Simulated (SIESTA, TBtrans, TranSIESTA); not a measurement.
# Green-function transport: 13 atomic layers of AlAs(001), As-terminated, between Fe(100) leads, part 4 of 4

Aim: the magnetoresistance of 13 atomic layers of AlAs(001), As-terminated, between Fe(100) leads. The current runs along the third cell vector; the first and last atoms are layers of the leads.

SIESTA 5.4.2, TranSIESTA 5.4.2 and TBtrans 5.4.2; LDA, numerical atomic orbitals (SZP), PseudoDojo norm-conserving files converted to PSML; Green functions with half-infinite leads (the session's first sound run).

So far, conductance (G₀): step 4 (transmission at zero bias, case parallel) 0.00181.

**6. Self-consistent junction, 0 V, case antiparallel**

This step: LDA, numerical atomic orbitals (SZP), PseudoDojo norm-conserving files converted to PSML; open system by non-equilibrium Green functions (TranSIESTA 5.4.2).

System of this step: 13 atomic layers of AlAs(001), As-terminated, between Fe(100) leads, antiparallel. The cell holds 47 atoms: 34 Fe, 7 As and 6 Al. Its edges and angles: a = 4.002 Å, b = 4.002 Å, c = 43.308 Å, α = 90.0°, β = 90.0°, γ = 90.0°. Regions: left electrode layer, 12 atoms (12 Fe); scattering region, 23 atoms (10 Fe, 7 As and 6 Al); right electrode layer, 12 atoms (12 Fe). The structure's axis is c.

Changed here: antiparallel.

DEV.fdf reads:

```
SystemLabel DEV
NumberOfAtoms 47
NumberOfSpecies 3
%block ChemicalSpeciesLabel
  1 26 Fe
  2 33 As
  3 13 Al
%endblock ChemicalSpeciesLabel
LatticeConstant 1.0 Ang
%block LatticeVectors
  4.002224 0.000000 0.000000
  0.000000 4.002224 0.000000
  0.000000 0.000000 43.307556
%endblock LatticeVectors
AtomicCoordinatesFormat Ang
%block AtomicCoordinatesAndAtomicSpecies
  0.000000 0.000000 0.707500 1
  2.001112 2.001112 0.707500 1
  2.001112 0.000000 2.122500 1
  0.000000 2.001112 2.122500 1
  0.000000 0.000000 3.537500 1
  2.001112 2.001112 3.537500 1
  2.001112 0.000000 4.952500 1
  0.000000 2.001112 4.952500 1
  0.000000 0.000000 6.367500 1
  2.001112 2.001112 6.367500 1
  2.001112 0.000000 7.782500 1
  0.000000 2.001112 7.782500 1
  0.000000 0.000000 9.197500 1
  2.001112 2.001112 9.197500 1
  2.001112 0.000000 10.612500 1
  0.000000 2.001112 10.612500 1
  0.000000 0.000000 12.256778 2
  2.001112 0.000000 13.705028 3
  2.001112 2.001112 15.153278 2
  0.000000 2.001112 16.601528 3
  0.000000 0.000000 18.049778 2
  2.001112 0.000000 19.498028 3
  2.001112 2.001112 20.946278 2
  0.000000 2.001112 22.394528 3
  0.000000 0.000000 23.842778 2
  2.001112 0.000000 25.291028 3
  2.001112 2.001112 26.739278 2
  0.000000 2.001112 28.187528 3
  0.000000 0.000000 29.635778 2
  2.001112 0.000000 31.280056 1
  0.000000 2.001112 31.280056 1
  0.000000 0.000000 32.695056 1
  2.001112 2.001112 32.695056 1
  2.001112 0.000000 34.110056 1
  0.000000 2.001112 34.110056 1
  0.000000 0.000000 35.525056 1
  2.001112 2.001112 35.525056 1
  2.001112 0.000000 36.940056 1
  0.000000 2.001112 36.940056 1
  0.000000 0.000000 38.355056 1
  2.001112 2.001112 38.355056 1
  2.001112 0.000000 39.770056 1
  0.000000 2.001112 39.770056 1
  0.000000 0.000000 41.185056 1
  2.001112 2.001112 41.185056 1
  2.001112 0.000000 42.600056 1
  0.000000 2.001112 42.600056 1
%endblock AtomicCoordinatesAndAtomicSpecies
%block DM.InitSpin
  1 2.50
  2 2.50
  3 2.50
  4 2.50
  5 2.50
  6 2.50
  7 2.50
  8 2.50
  9 2.50
  10 2.50
  11 2.50
  12 2.50
  13 2.50
  14 2.50
  15 2.50
  16 2.50
  30 -2.50
  31 -2.50
  32 -2.50
  33 -2.50
  34 -2.50
  35 -2.50
  36 -2.50
  37 -2.50
  38 -2.50
  39 -2.50
  40 -2.50
  41 -2.50
  42 -2.50
  43 -2.50
  44 -2.50
  45 -2.50
  46 -2.50
  47 -2.50
%endblock DM.InitSpin
XC.Functional LDA
XC.Authors PW92
PAO.BasisSize SZP
PAO.EnergyShift 0.01 Ry
PAO.SplitNorm 0.15
Mesh.Cutoff 300 Ry
ElectronicTemperature 300 K
Spin polarized
MaxSCFIterations 200
SCF.MustConverge true
SCF.DM.Tolerance 0.002
SCF.H.Tolerance 0.03 eV
TS.SCF.DM.Tolerance 0.0001
TS.SCF.H.Tolerance 2.205e-04 Ry
SCF.Mixer.Method Pulay
SCF.Mixer.Weight 0.05
SCF.Mixer.History 10
WriteMullikenPop 1
%block kgrid.MonkhorstPack
  6 0 0 0.0
  0 6 0 0.0
  0 0 2 0.0
%endblock kgrid.MonkhorstPack
%block TS.Elecs
  Left
  Right
%endblock TS.Elecs
%block TS.Elec.Left
  HS ELEC.TSHS
  DM-init bulk
  chemical-potential Left
  semi-inf-direction -A3
  electrode-position 1
  bulk true
  Eta 0.0001 eV
  Out-of-core true
  tbt.Out-of-core false
%endblock TS.Elec.Left
%block TS.Elec.Right
  HS ELECR.TSHS
  DM-init bulk
  chemical-potential Right
  semi-inf-direction +A3
  electrode-position end -1
  bulk true
  Eta 0.0001 eV
  Out-of-core true
  tbt.Out-of-core false
%endblock TS.Elec.Right
%block TS.ChemPots
  Left
  Right
%endblock TS.ChemPots
%block TS.ChemPot.Left
  mu V/2
  contour.eq
    begin
      C-Left
      T-Left
    end
%endblock TS.ChemPot.Left
%block TS.Contour.C-Left
  part circle
  from -110.0 eV + V/2 to -10 kT + V/2
  points 40
  method g-legendre
%endblock TS.Contour.C-Left
%block TS.Contour.T-Left
  part tail
  from prev to inf
  points 10
  method g-fermi
%endblock TS.Contour.T-Left
%block TS.ChemPot.Right
  mu -V/2
  contour.eq
    begin
      C-Right
      T-Right
    end
%endblock TS.ChemPot.Right
%block TS.Contour.C-Right
  part circle
  from -110.0 eV - V/2 to -10 kT - V/2
  points 40
  method g-legendre
%endblock TS.Contour.C-Right
%block TS.Contour.T-Right
  part tail
  from prev to inf
  points 10
  method g-fermi
%endblock TS.Contour.T-Right
TS.Elecs.Neglect.Principal true
TS.Contours.Eq.Pole 2.5 eV
%block TS.Contours.nEq
  neq
%endblock TS.Contours.nEq
%block TS.Contour.nEq.neq
  part line
  from -|V|/2 - 5 kT to |V|/2 + 5 kT
  delta 0.02 eV
  method mid-rule
%endblock TS.Contour.nEq.neq
Diag.ParallelOverK true
SaveElectrostaticPotential true
DM.UseSaveDM true
SolutionMethod transiesta
TS.Voltage 0 eV
TS.SCF.dQ.Converge false
TS.Contours.nEq.Eta 0.005 eV
```

On the command line:

```
> OMP_NUM_THREADS=1 mpirun -n 4 siesta DEV.fdf > antiparallel.scf0.out
```

Output:

```text
[...]
initatomlists: Number of atoms, orbitals, and projectors:     47   594   846
siesta: k-grid: Number of k-points = 46
ts: Voltage                                         =    0.0000 Volts
Attempting to read DM, EDM from TSDE file... Failed...
Attempting to read DM from file... Failed...
InitMesh: MESH = 48 x 48 x 480 = 1105920
[...]
iscf     Eharris(eV)        E_KS(eV)     FreeEng(eV)     dDmax    Ef(eV) dHmax(eV)
[...]
ts-scf:   17  -169302.179067  -169302.194019  -169302.194019  0.000119 -4.308148  0.011977
ts-q:   282.062   191.067     0.968   191.067     0.948  0.451E-01 -0.414E+01
ts-scf:   18  -169302.175754  -169302.184896  -169302.184896  0.000164 -4.308148  0.011662
ts-q:   282.062   191.067     0.968   191.067     0.948  0.450E-01 -0.414E+01
ts-scf:   19  -169302.182636  -169302.183772  -169302.183772  0.000037 -4.308148  0.008081
ts-q:   282.062   191.067     0.968   191.067     0.948  0.450E-01 -0.414E+01
ts-scf:   20  -169302.195325  -169302.189548  -169302.189548  0.000161 -4.308148  0.002892
[...]
Total charge                  [Q]  :    331.45037    335.59463    667.04500
Excess charge                [dQ]  :  4.50035E-02
siesta:         Total = -136382.962030
siesta:         Fermi =      -4.308148
Job completed
```

The job ended after 26 min (4 MPI ranks of Arm Neoverse V1, shared host; peak memory 1.7 GiB).

Numbers from this step:

```yaml
orbitals: 594
excess_charge_of_the_open_region: 0.045 e
```

Mulliken moment by element, in μB:

```tsv
element	atoms	mean	spread (r.m.s.)	least	largest
Fe	34	-0.12	2.17	-2.61	2.62
As	7	0.00	0.05	-0.09	0.09
Al	6	0.00	0.02	-0.03	0.03
```

The atoms farthest from the mean of their element:

```tsv
atom	x, y, z (Å)	Mulliken moment (μB)
Fe15	2.00, 0.00, 10.61	2.62
Fe16	0.00, 2.00, 10.61	2.50
Fe31	0.00, 2.00, 31.28	-2.61
Fe30	2.00, 0.00, 31.28	-2.50
Fe14	2.00, 2.00, 9.20	2.20
Fe13	0.00, 0.00, 9.20	2.13
Fe11	2.00, 0.00, 7.78	2.12
Fe12	0.00, 2.00, 7.78	2.12
```

The open region is not held to a fixed charge; it ends 0.045 electron over neutrality, which can shift levels. The largest force on an atom between the electrode layers and over 3 Å from them is 1.4 eV/Å, so this geometry lies well off its minimum at this level.

**7. T(E) at 0 V, case antiparallel**

This step: LDA, numerical atomic orbitals (SZP), PseudoDojo norm-conserving files converted to PSML; open system by non-equilibrium Green functions (TBtrans 5.4.2).

TBT.fdf reads:

```
TS.Voltage 0 eV
%block TBT.k
  8 0 0 0.0
  0 8 0 0.0
  0 0 1 0.0
%endblock TBT.k
%block TBT.Contour.line
  from -1.02 eV to 1.02 eV
  delta 0.04 eV
  method mid-rule
%endblock TBT.Contour.line
TBT.T.Bulk true
TBT.DOS.Gf true
TBT.T.Eig 3
TBT.Elecs.Eta 0.0001 eV
%include DEV.fdf
```

On the command line:

```
> OMP_NUM_THREADS=1 mpirun -n 4 tbtrans TBT.fdf > antiparallel.tbt0.out
```

Output:

```text
[set-up: chosen lines alone; mixer, timer, moment and ruler lines and repeats of a warning are left out throughout]
                           *  WELCOME TO TBtrans  *
reinit: Reading from file TBT.fdf
reinit: System Label: DEV
tbt: Number of transport k-points = 34
tbt: Electronic temperature (reference)             =  300.0000 K
tbt: No applied bias
tbt:           >> Electrodes <<
tbt: >> Left
tbt:   Chemical shift                               =    0.000000 eV
tbt:   Electronic temperature                       =  300.000000 K
[...]
Right principal cell is perfect!
Region (23): [A]-device
  [ 13 -- 35 ]
  [ 1 -- 12 ]
  [ 13 -- 18 ]
  [ 36 -- 47 ]
  [ 28 -- 35 ]
Region (4): [TRI] device region
tbt: [memory] sum of electrode and sparse: 14.804 MB
tbt: Estimated file size of DEV.TBT_UP.nc: 3.977 MB
[...]
Currents (ensure entire Fermi function window):
Left -> Right, V [V] / I [A]:  0.00000     V /  0.00000     A
Left -> Right, V [V] / P [W]:  0.00000     V /  0.00000     W
[...]
tbt: Estimated file size of DEV.TBT_DN.nc: 3.977 MB
[...]
Currents (ensure entire Fermi function window):
Left -> Right, V [V] / I [A]:  0.00000     V /  0.00000     A
Left -> Right, V [V] / P [W]:  0.00000     V /  0.00000     W
```

The job ended after 5.8 min (4 MPI ranks; peak memory 0.29 GiB).

This step gave:

```
transmission of spin up   : 4.00e-4
transmission of spin down : 4.25e-4
conductance               : 8.81e-4 G₀
conductance per area      : 4.26e11 S/m²
```

Each spin. The transmission by energy, zero at the Fermi level:

```tsv
energy (eV)	up	down
-1.000	7.6e-4	7.7e-4
-0.920	0.00136	0.00129
-0.800	6.1e-4	6.0e-4
-0.720	8.7e-4	8.6e-4
-0.600	0.00110	0.00106
-0.520	0.00115	0.00113
-0.440	0.00156	0.00155
-0.320	0.00101	1.0e-3
-0.240	0.00557	0.00478
-0.160	2.3e-4	2.3e-4
-0.040	2.5e-4	2.5e-4
0.000	4.0e-4	4.3e-4
0.040	4.3e-4	4.3e-4
0.160	4.7e-4	4.7e-4
0.240	8.9e-4	8.7e-4
0.320	0.00137	0.00140
0.440	0.00305	0.00287
0.520	0.00115	0.00118
0.600	0.00237	0.00226
0.720	0.00106	0.00105
0.800	0.00293	0.00284
0.920	0.0123	0.0124
1.000	0.0574	0.0572
```

The conductance is 8.8e-4 G0, 0.49 times that of the case parallel. That is a thermal mean; T at the Fermi level itself gives 4.1e-4 G0, and T(E) is not smooth near it. One point of the energy grid, at +0.08 eV, carries about 74 % of the thermally weighted sum, so the grid doesn't resolve T(E) there and the value is uncertain. Per area that is a resistance of 2.35 Ω µm².

**8. Magnetoresistance**

This step: magnetoresistance from the two alignments (SIESTA post-processed).

The two alignments give the magnetoresistance, (G parallel − G antiparallel) / G antiparallel.

Numbers from this step:

| Quantity | Value |
| --- | --- |
| conductance, parallel | 0.001809 G₀ |
| conductance, antiparallel | 8.81e-4 G₀ |
| magnetoresistance | 105.3 % |

**9. What came out**

* conductance, parallel: 0.00181 G₀
* conductance, antiparallel: 8.8e-4 G₀
* magnetoresistance: 105 %

**Reading.** Turning one lead's moments takes the conductance from 0.00181 to 8.8e-4 G0, a magnetoresistance of (0.001809 − 8.81e-4) / 8.81e-4 = 105 %. In the case parallel the junction passes 0.065 % of what the lead's channels allow, which is tunnelling. A band edge or a sharp feature lies within a few thermal energies of the Fermi level, so the conductance differs from T(E_F), and it and the thermopower move with small shifts of the levels. Its spin polarisation (up − down)/(up + down) at the Fermi level is 69 %, and it runs from -68 to 89 % within 0.08 eV. The geometry stands as built, unrelaxed; at zero bias the first case bears forces up to 1.4 eV/Å on atoms away from the electrode layers. In the case antiparallel T(E), summed over spins, doesn't run one way near the Fermi level; it lies from 4.9e-4 to 0.029 within 0.08 eV. The transverse mesh and the energy step were not refined, so the conductance is not shown to be converged. TranSIESTA warns that the electrodes have fewer than the 20 k-points along the current that it recommends. The barrier is strained to the lead's lattice, with one termination and registry; semilocal functionals give it too small a gap. Moments are collinear throughout. Of the session's 8 records, 1 is not shown: repeated electrode runs and relaxations, cycles of the same form as earlier ones, some side tests of settings, or summaries that rest on unsound runs.

[Logs are printed without paths, hosts, clocks, repeated set-up lines and the standing remarks that a program may print on its own settings, such as how far it seeks lower states.]

[Hosts, paths, dates, database ids (printed as entryN), source tags and the programs' standing remarks are cut or masked in the printed files.]

[The hand estimate by Mott's formula is printed only where it lies within 25 % of the full integral.]
